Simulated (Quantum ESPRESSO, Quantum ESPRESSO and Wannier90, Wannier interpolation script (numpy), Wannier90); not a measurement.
# Spin Hall response of 1T MoSSe monolayer

Aim: the intrinsic spin Hall conductivity of 1T MoSSe monolayer and its change with filling.

Main program and level: Quantum ESPRESSO and Wannier90; PBE, plane waves, spinors with spin–orbit coupling; Wannier interpolation.

### 1. Starting point

The cell holds 3 atoms: 1 Mo, 1 S and 1 Se. Its edges and angles: a = 3.656 Å, b = 3.656 Å, c = 16.070 Å, α = 90.0°, β = 90.0°, γ = 120.0°. own sheet built from covalent radii, 13 A of vacuum; start for a relaxation. Vacuum lies along c.

 

### 2. Coarse relaxation

The built sheet is only a guess, so atoms and in-plane cell are relaxed first, cheaply: no spin–orbit coupling and a coarse mesh. The height of the cell is held.

The input, relax.in:

```
&control
  calculation = 'vc-relax', prefix = 'w', outdir = './tmp', pseudo_dir = './pseudo', forc_conv_thr = 2e-03, etot_conv_thr = 1e-5, nstep = 45
/
&system
  ibrav = 0, nat = 3, ntyp = 3
  ecutwfc = 77
  occupations = 'smearing', smearing = 'fd', degauss = 0.003675
/
&electrons
  conv_thr = 1e-09, mixing_beta = 0.4, electron_maxstep = 100
/
&ions
/
&cell
  cell_dofree = '2Dxy', press_conv_thr = 2.0
/
CELL_PARAMETERS angstrom
 3.6563800000 0.0000000000 0.0000000000
 -1.8281900000 3.1665180000 0.0000000000
 0.0000000000 0.0000000000 16.0700000000
ATOMIC_SPECIES
 Mo 1.0 Mo.upf
 S 1.0 S.upf
 Se 1.0 Se.upf
ATOMIC_POSITIONS crystal
 Mo 0.0000000000 0.0000000000 0.5051900000
 S 0.3333333300 0.6666666700 0.5928867200
 Se 0.6666666700 0.3333333300 0.4019232800
K_POINTS automatic
 5 5 1 0 0 0
```

Launch:

```console
$ OMP_NUM_THREADS=1 mpirun -n 4 pw.x -nk 4 -in relax.in > relax.out
```

The program printed:

```text
[excerpt: banner, timings and solver notes left out]
Program PWSCF v.7.5 starts
     bravais-lattice index     =            0
     lattice parameter (alat)  =       6.9096  a.u.
     unit-cell volume          =    1255.5840 (a.u.)^3
     number of atoms/cell      =            3
     number of atomic types    =            3
     number of electrons       =        36.00
     number of Kohn-Sham states=           22
[...]
Called by electrons:
     Called by c_bands:
     Called by *egterg:
     Called by h_psi:
                                        0.00s GPU  (    1192 calls)
     General routines
     Parallel routines
=------------------------------------------------------------------------------=
   JOB DONE.
=------------------------------------------------------------------------------=
=------------------------------------------------------------------------------=
   JOB DONE.
=------------------------------------------------------------------------------=
[key lines of the parts left out:]
!    total energy              =    -405.22016994 Ry
the Fermi energy is     1.7743 ev
convergence has been achieved in  14 iterations
```

Wall time 2.4 min (4 MPI ranks of Arm Neoverse V2, shared host).

Over 13 geometries the lattice constant goes from 3.656 to 3.224 Å and the thickness between the outer atoms from 3.07 to 3.32 Å; the total force ends at 0.0052 eV/Å.

### 3. Relaxation

A finer mesh and a tighter force limit finish the relaxation; a new start also renews the basis for the changed cell.

The input, relax.in:

```
&control
  calculation = 'vc-relax', prefix = 'w', outdir = './tmp', pseudo_dir = './pseudo', forc_conv_thr = 4e-04, etot_conv_thr = 1e-5, nstep = 45
/
&system
  ibrav = 0, nat = 3, ntyp = 3
  ecutwfc = 77
  occupations = 'smearing', smearing = 'fd', degauss = 0.003675
/
&electrons
  conv_thr = 1e-09, mixing_beta = 0.4, electron_maxstep = 100
/
&ions
/
&cell
  cell_dofree = '2Dxy', press_conv_thr = 0.5
/
CELL_PARAMETERS angstrom
 3.2239040120 0.0000000000 0.0000000000
 -1.6119520060 2.7919827738 0.0000000000
 0.0000000000 0.0000000000 16.0700000000
ATOMIC_SPECIES
 Mo 1.0 Mo.upf
 S 1.0 S.upf
 Se 1.0 Se.upf
ATOMIC_POSITIONS crystal
 Mo 0.0000000000 0.0000000000 0.5056041486
 S 0.3333333333 0.6666666667 0.6005779598
 Se 0.6666666667 0.3333333333 0.3938178917
K_POINTS automatic
 8 8 1 0 0 0
```

The program printed:

```text
[excerpt: banner, timings and solver notes left out]
[banner, memory and clock lines left out]
     bravais-lattice index     =            0
     lattice parameter (alat)  =       6.0923  a.u.
     unit-cell volume          =     976.1292 (a.u.)^3
     number of atoms/cell      =            3
     number of atomic types    =            3
     number of electrons       =        36.00
     number of Kohn-Sham states=           22
[...]
total   stress  (Ry/bohr**3)                   (kbar)     P=       -0.73
  -0.00000267  -0.00000000   0.00000000           -0.39       -0.00        0.00
   0.00000000  -0.00000267   0.00000000            0.00       -0.39        0.00
   0.00000000   0.00000000  -0.00000960            0.00        0.00       -1.41
     XML data file, charge density, pseudopotentials, collected wavefunctions
                                        0.00s GPU  (     937 calls)
                                        0.00s GPU  (     937 calls)
[key lines of the parts left out:]
!    total energy              =    -405.21813868 Ry
the Fermi energy is     1.9520 ev
convergence has been achieved in  14 iterations
```

Run time: 89 s. Hardware: 4 MPI ranks.

Over 7 geometries the lattice constant goes from 3.224 to 3.219 Å and the thickness between the outer atoms from 3.32 to 3.33 Å; the total force ends at 0.013 eV/Å.

### 4. Self-consistent run

Without spin–orbit coupling the spin Hall conductivity of a non-magnetic crystal vanishes, so the run uses two-component states. It also sets the energy scale for the windows of the Wannier step.

The input, scf.in:

```
&control
  calculation = 'scf', prefix = 'w', outdir = './tmp', pseudo_dir = './pseudo'
/
&system
  ibrav = 0, nat = 3, ntyp = 3
  ecutwfc = 73
  occupations = 'smearing', smearing = 'gauss', degauss = 0.009996
  nbnd = 49
  noncolin = .true., lspinorb = .true.
/
&electrons
  conv_thr = 1e-09, mixing_beta = 0.1, mixing_mode = 'plain', electron_maxstep = 100
/
CELL_PARAMETERS angstrom
 3.21901352 0.00000000 0.00000000
 -1.60950676 2.78774748 0.00000000
 0.00000000 0.00000000 16.07000000
ATOMIC_SPECIES
 Mo 1.0 Mo.upf
 S 1.0 S.upf
 Se 1.0 Se.upf
ATOMIC_POSITIONS crystal
 Mo 0.00000000 0.00000000 0.50511865
 S 0.33333333 0.66666667 0.60108355
 Se 0.66666667 0.33333333 0.39379780
K_POINTS automatic
 8 8 1 0 0 0
```

Launch:

```console
$ OMP_NUM_THREADS=1 mpirun -n 4 pw.x -nk 4 -in scf.in > scf.out
```

The program printed:

```text
[excerpt: banner, timings and solver notes left out]
[banner, memory and clock lines left out]
     bravais-lattice index     =            0
     lattice parameter (alat)  =       6.0831  a.u.
     unit-cell volume          =     973.1700 (a.u.)^3
     number of atoms/cell      =            3
     number of atomic types    =            3
     number of electrons       =        36.00
     number of Kohn-Sham states=           49
     kinetic-energy cutoff     =      73.0000  Ry
     charge density cutoff     =     292.0000  Ry
     scf convergence threshold =      1.0E-09
     mixing beta               =       0.1000
     number of iterations used =            8  plain     mixing
     Exchange-correlation= PBE
                           (   1   4   3   4   0   0   0)
     Non magnetic calculation with spin-orbit
     celldm(1)=   6.083054  celldm(2)=   0.000000  celldm(3)=   0.000000
     celldm(4)=   0.000000  celldm(5)=   0.000000  celldm(6)=   0.000000
     crystal axes: (cart. coord. in units of alat)
               a(1) = (   1.000000   0.000000   0.000000 )
               a(2) = (  -0.500000   0.866025   0.000000 )
               a(3) = (   0.000000   0.000000   4.992213 )
     reciprocal axes: (cart. coord. in units 2 pi/alat)
               b(1) = (  1.000000  0.577350 -0.000000 )
               b(2) = (  0.000000  1.154701  0.000000 )
               b(3) = (  0.000000 -0.000000  0.200312 )
     PseudoPot. # 1 for Mo read from file:
     ./pseudo/Mo.upf
     Pseudo is Norm-conserving + core correction, Zval = 14.0
     Generated using ONCVPSP code by D. R. Hamann
     PseudoPot. # 2 for S  read from file:
     ./pseudo/S.upf
     Pseudo is Norm-conserving + core correction, Zval =  6.0
     Generated using ONCVPSP code by D. R. Hamann
     PseudoPot. # 3 for Se read from file:
     ./pseudo/Se.upf
     Pseudo is Norm-conserving + core correction, Zval = 16.0
     Generated using ONCVPSP code by D. R. Hamann
     atomic species   valence    mass     pseudopotential
     Mo               14.00     1.00000     Mo( 1.00)
     S                 6.00     1.00000     S ( 1.00)
     Se               16.00     1.00000     Se( 1.00)
      6 Sym. Ops. (no inversion) found
   Cartesian axes
     site n.     atom                  positions (alat units)
         1        Mo     tau(   1) = (   0.0000000   0.0000000   2.5216597  )
[... cut ...]
     4.5186   4.5367   4.6319   4.6777   6.9695   6.9788   7.6002   7.6032
     8.6021
          k = 0.1250 0.3608 0.0000 ( 10247 PWs)   bands (ev):
   -59.6511 -59.6511 -46.9060 -46.9059 -46.8434 -46.8431 -46.0242 -46.0241
   -45.9726 -45.9724 -45.9434 -45.9431 -35.4833 -35.4804 -33.0536 -33.0492
   -32.9429 -32.9424 -11.7022 -11.6877 -11.2842 -11.2565  -3.4590  -3.4482
    -3.0978  -3.0527  -2.5203  -2.5110  -1.8463  -1.8002  -0.8892  -0.8049
    -0.4645  -0.4175   1.1502   1.2052   2.1677   2.2481   3.2575   3.2995
     4.2418   4.2810   5.2939   5.3414   8.0488   8.0579   8.5258   8.5380
     8.7972
          k = 0.1250 0.5052 0.0000 ( 10259 PWs)   bands (ev):
   -59.6431 -59.6431 -46.9057 -46.9055 -46.8433 -46.8431 -46.0237 -46.0235
   -45.9728 -45.9725 -45.9431 -45.9429 -35.5087 -35.5063 -33.1055 -33.1017
   -32.9473 -32.9462 -11.2694 -11.2667 -10.8141 -10.8024  -4.4374  -4.4352
    -3.4089  -3.3694  -2.4366  -2.4105  -2.0173  -1.9656  -1.1364  -0.9664
    -0.8649  -0.7815   1.1418   1.1779   2.7868   2.8110   3.5247   3.5475
     4.5277   4.5497   5.7084   5.7311   7.8505   7.8630   8.1632   8.1916
     9.6324
          k = 0.2500 0.4330 0.0000 ( 10232 PWs)   bands (ev):
   -59.6431 -59.6431 -46.9055 -46.9053 -46.8432 -46.8430 -46.0235 -46.0232
   -45.9728 -45.9724 -45.9429 -45.9427 -35.5079 -35.5045 -33.0935 -33.0875
   -32.9628 -32.9613 -11.1728 -11.1578 -10.9562 -10.9284  -3.8276  -3.8218
    -3.3964  -3.3577  -2.3884  -2.3677  -2.0426  -1.9914  -1.8653  -1.8449
    -1.0663  -1.0141   1.7683   1.8552   2.0366   2.1251   3.5602   3.5869
     4.0546   4.1029   5.7130   5.7226   8.5112   8.5220   9.0607   9.0981
     9.1613
          k = 0.2500 0.5774 0.0000 ( 10240 PWs)   bands (ev):
   -59.6398 -59.6398 -46.9054 -46.9051 -46.8432 -46.8430 -46.0232 -46.0230
   -45.9729 -45.9724 -45.9428 -45.9427 -35.5181 -35.5143 -33.1101 -33.1027
   -32.9715 -32.9694 -10.9758 -10.9695 -10.7409 -10.7224  -4.0118  -4.0109
    -3.4847  -3.4333  -2.6894  -2.6777  -2.0879  -2.0536  -1.9518  -1.9221
    -1.3232  -1.2930   1.7899   1.8070   2.6360   2.6571   3.0899   3.1331
     4.5462   4.5941   5.4809   5.5269   8.2260   8.2380   9.0068   9.0230
     9.9733
     the Fermi energy is     1.9554 ev
!    total energy              =    -405.16171087 Ry
     estimated scf accuracy    <          2.4E-10 Ry
     smearing contrib. (-TS)   =      -0.00064714 Ry
     internal energy E=F+TS    =    -405.16106373 Ry
     The total energy is F=E-TS. E is the sum of the following terms:
     one-electron contribution =   -1465.14803948 Ry
     hartree contribution      =     731.94768739 Ry
     xc contribution           =     -75.38089537 Ry
     ewald contribution        =     403.42018372 Ry
     convergence has been achieved in  17 iterations
     XML data file, charge density, pseudopotentials, collected wavefunctions
                                        0.00s GPU  (     222 calls)
                                        0.00s GPU  (     222 calls)
```

The job ended after 83 s (4 MPI ranks).

This step gave:

* Fermi energy: 1.955 eV

The run, held to time reversal, converged; its Fermi energy lies at 1.96 eV on this program's zero.

### 5. States along a path

A path that lies mostly off the mesh serves as the test of the interpolation.

The input, bands.in:

```
&control
  calculation = 'bands', prefix = 'w', outdir = './tmp', pseudo_dir = './pseudo', verbosity = 'low'
/
&system
  ibrav = 0, nat = 3, ntyp = 3
  ecutwfc = 73
  occupations = 'smearing', smearing = 'gauss', degauss = 0.009996
  nbnd = 49
  noncolin = .true., lspinorb = .true.
/
&electrons
  conv_thr = 1e-09, mixing_beta = 0.1, mixing_mode = 'plain', electron_maxstep = 100, diago_full_acc = .true.
/
CELL_PARAMETERS angstrom
 3.21901352 0.00000000 0.00000000
 -1.60950676 2.78774748 0.00000000
 0.00000000 0.00000000 16.07000000
ATOMIC_SPECIES
 Mo 1.0 Mo.upf
 S 1.0 S.upf
 Se 1.0 Se.upf
ATOMIC_POSITIONS crystal
 Mo 0.00000000 0.00000000 0.50511865
 S 0.33333333 0.66666667 0.60108355
 Se 0.66666667 0.33333333 0.39379780
K_POINTS crystal_b
4
 0.00000000 0.00000000 0.00000000 10
 0.50000000 0.00000000 0.00000000 10
 0.33333333 0.33333333 0.00000000 10
 0.00000000 0.00000000 0.00000000 10
```

Launch:

```console
$ OMP_NUM_THREADS=1 mpirun -n 4 pw.x -nk 4 -in bands.in > bands.out
```

The program printed:

```text
[excerpt: banner, timings and solver notes left out]
[banner, memory and clock lines left out]
     bravais-lattice index     =            0
     lattice parameter (alat)  =       6.0831  a.u.
     unit-cell volume          =     973.1700 (a.u.)^3
     number of atoms/cell      =            3
     number of atomic types    =            3
     number of electrons       =        36.00
     number of Kohn-Sham states=           49
     kinetic-energy cutoff     =      73.0000  Ry
     charge density cutoff     =     292.0000  Ry
     Exchange-correlation= PBE
[...]
-59.6748 -59.6748 -46.9070 -46.9070 -46.8431 -46.8431 -46.0258 -46.0258
   -45.9717 -45.9717 -45.9438 -45.9438 -35.4094 -35.4094 -32.9519 -32.9519
   -32.8624 -32.8624 -13.0287 -13.0287 -11.9165 -11.9165  -4.2730  -4.2730
    -1.5139  -1.5139  -1.5049  -1.5049  -1.2056  -1.2056   0.9634   0.9634
     1.1921   1.1921   1.2097   1.2097   2.1886   2.1886   2.4291   2.4291
     5.1422   5.1422   5.2938   5.2938   5.9980   5.9980   6.6436   6.6436
     7.6025
     XML data file, pseudopotentials, collected wavefunctions
                                        0.00s GPU  (     807 calls)
                                        0.00s GPU  (     807 calls)
```

It took 2.6 min on 4 MPI ranks.

### 6. Non-self-consistent run

This interface needs every point of a uniform mesh, without symmetry, and many empty states for the outer window.

The input, nscf.in:

```
&control
  calculation = 'nscf', prefix = 'w', outdir = './tmp', pseudo_dir = './pseudo', verbosity = 'low'
/
&system
  ibrav = 0, nat = 3, ntyp = 3
  ecutwfc = 73
  occupations = 'smearing', smearing = 'gauss', degauss = 0.009996
  nbnd = 112
  noncolin = .true., lspinorb = .true.
  nosym = .true., noinv = .true.
/
&electrons
  conv_thr = 1e-09, mixing_beta = 0.1, mixing_mode = 'plain', electron_maxstep = 100, diago_full_acc = .true.
/
CELL_PARAMETERS angstrom
 3.21901352 0.00000000 0.00000000
 -1.60950676 2.78774748 0.00000000
 0.00000000 0.00000000 16.07000000
ATOMIC_SPECIES
 Mo 1.0 Mo.upf
 S 1.0 S.upf
 Se 1.0 Se.upf
ATOMIC_POSITIONS crystal
 Mo 0.00000000 0.00000000 0.50511865
 S 0.33333333 0.66666667 0.60108355
 Se 0.66666667 0.33333333 0.39379780
K_POINTS crystal
25
 0.0000000000 0.0000000000 0.0000000000 0.04000000
 0.0000000000 0.2000000000 0.0000000000 0.04000000
 0.0000000000 0.4000000000 0.0000000000 0.04000000
 ... (the rest of the uniform mesh)
```

Launch:

```console
$ OMP_NUM_THREADS=1 mpirun -n 4 pw.x -nk 4 -in nscf.in > nscf.out
```

The program printed:

```text
[excerpt: banner, timings and solver notes left out]
[banner, memory and clock lines left out]
     bravais-lattice index     =            0
     lattice parameter (alat)  =       6.0831  a.u.
     unit-cell volume          =     973.1700 (a.u.)^3
     number of atoms/cell      =            3
     number of atomic types    =            3
     number of electrons       =        36.00
     number of Kohn-Sham states=          112
     kinetic-energy cutoff     =      73.0000  Ry
     charge density cutoff     =     292.0000  Ry
[...]
16.2151  16.2242  16.3685  16.3708  16.9088  16.9098  17.2884  17.2926
    17.5179  17.5193  17.5835  17.5889  18.0328  18.0435  18.7108  18.7163
    19.7812  19.8082  20.0288  20.0449  20.3298  20.3368  21.1455  21.1595
    21.6895  21.6995  21.7388  21.7715  22.3984  22.4207  22.4821  22.4849
    22.8331  22.8573  23.3812  23.4000  24.3021  24.3090  24.6210  24.6320
     the Fermi energy is     1.7604 ev
     (compare with:     1.9554 eV, computed in scf)
     XML data file, pseudopotentials, collected wavefunctions
                                        0.00s GPU  (     443 calls)
                                        0.00s GPU  (     443 calls)
```

It took 6.6 min on 4 MPI ranks.

### 7. The interface to Wannier90

Overlaps between neighbouring points give spreads and the position operator; the spin matrices serve the spin current.

The input, pw2wan.in:

```
&inputpp
  outdir = './tmp', prefix = 'w', seedname = 'w'
  write_mmn = .true., write_amn = .true., write_spn = .true., spn_formatted = .true.
/
```

Launch:

```console
$ OMP_NUM_THREADS=1 mpirun -n 4 pw2wannier90.x -in pw2wan.in > pw2wannier90.out
```

The program printed:

```text
[excerpt: banner, timings and solver notes left out]
[banner, memory and clock lines left out]
     Reading nscf_save data
     ./tmp/w.save/
     IMPORTANT: XC functional enforced from input :
     Exchange-correlation= PBE
                           (   1   4   3   4   0   0   0)
     Any further DFT definition will be discarded
     Please, verify this is what you really want
     Reading collected, re-writing distributed wavefunctions
      Spin CASE ( non-collinear )
  Wannier mode is: standalone
  -----------------
  *** Reading nnkp
  -----------------
[...]
0.000000    0.000000    2.521666  2  1  1    1.000000
[... cut ...]
  *** Compute  A projections
  Number of local k points =       25
  AMN calculated
  ---------------
  *** Compute  M
  ---------------
  Number of local k points =       25
  MMN calculated
  ------------------
  *** Compute  Spin
  ------------------
  Number of local k points =       25
  SPIN calculated
  *** Orbital terms are not computed
  *** SHC terms are not computed
  ----------------
  *** Write bands
  ----------------
  *** Plot info is not printed
  *** Parity info is not printed
  ------------
  *** Stop pp
  ------------
     Internal routines:
     Internal routines:
```

Elapsed: 41 s, on 4 MPI ranks; 2.7 min of CPU time.

[end of part 1 of 3]

[Logs and program files are shortened in this print: banners, set-up blocks, solver, clock and traceback lines can be left out without a mark of their own.]

[Logs are printed without paths, hosts, clocks, repeated set-up lines and the standing remarks that a program may print on its own settings, such as how far it seeks lower states.]

[Hosts, paths, dates, database ids (printed as entryN), source tags and the programs' standing remarks are cut or masked in the printed files.]

[Where a cell is said to come from a database of computed structures, the database is the Materials Project.]

[Lattice constants of own cells that a recipe calls measured were typed without a cited source.]
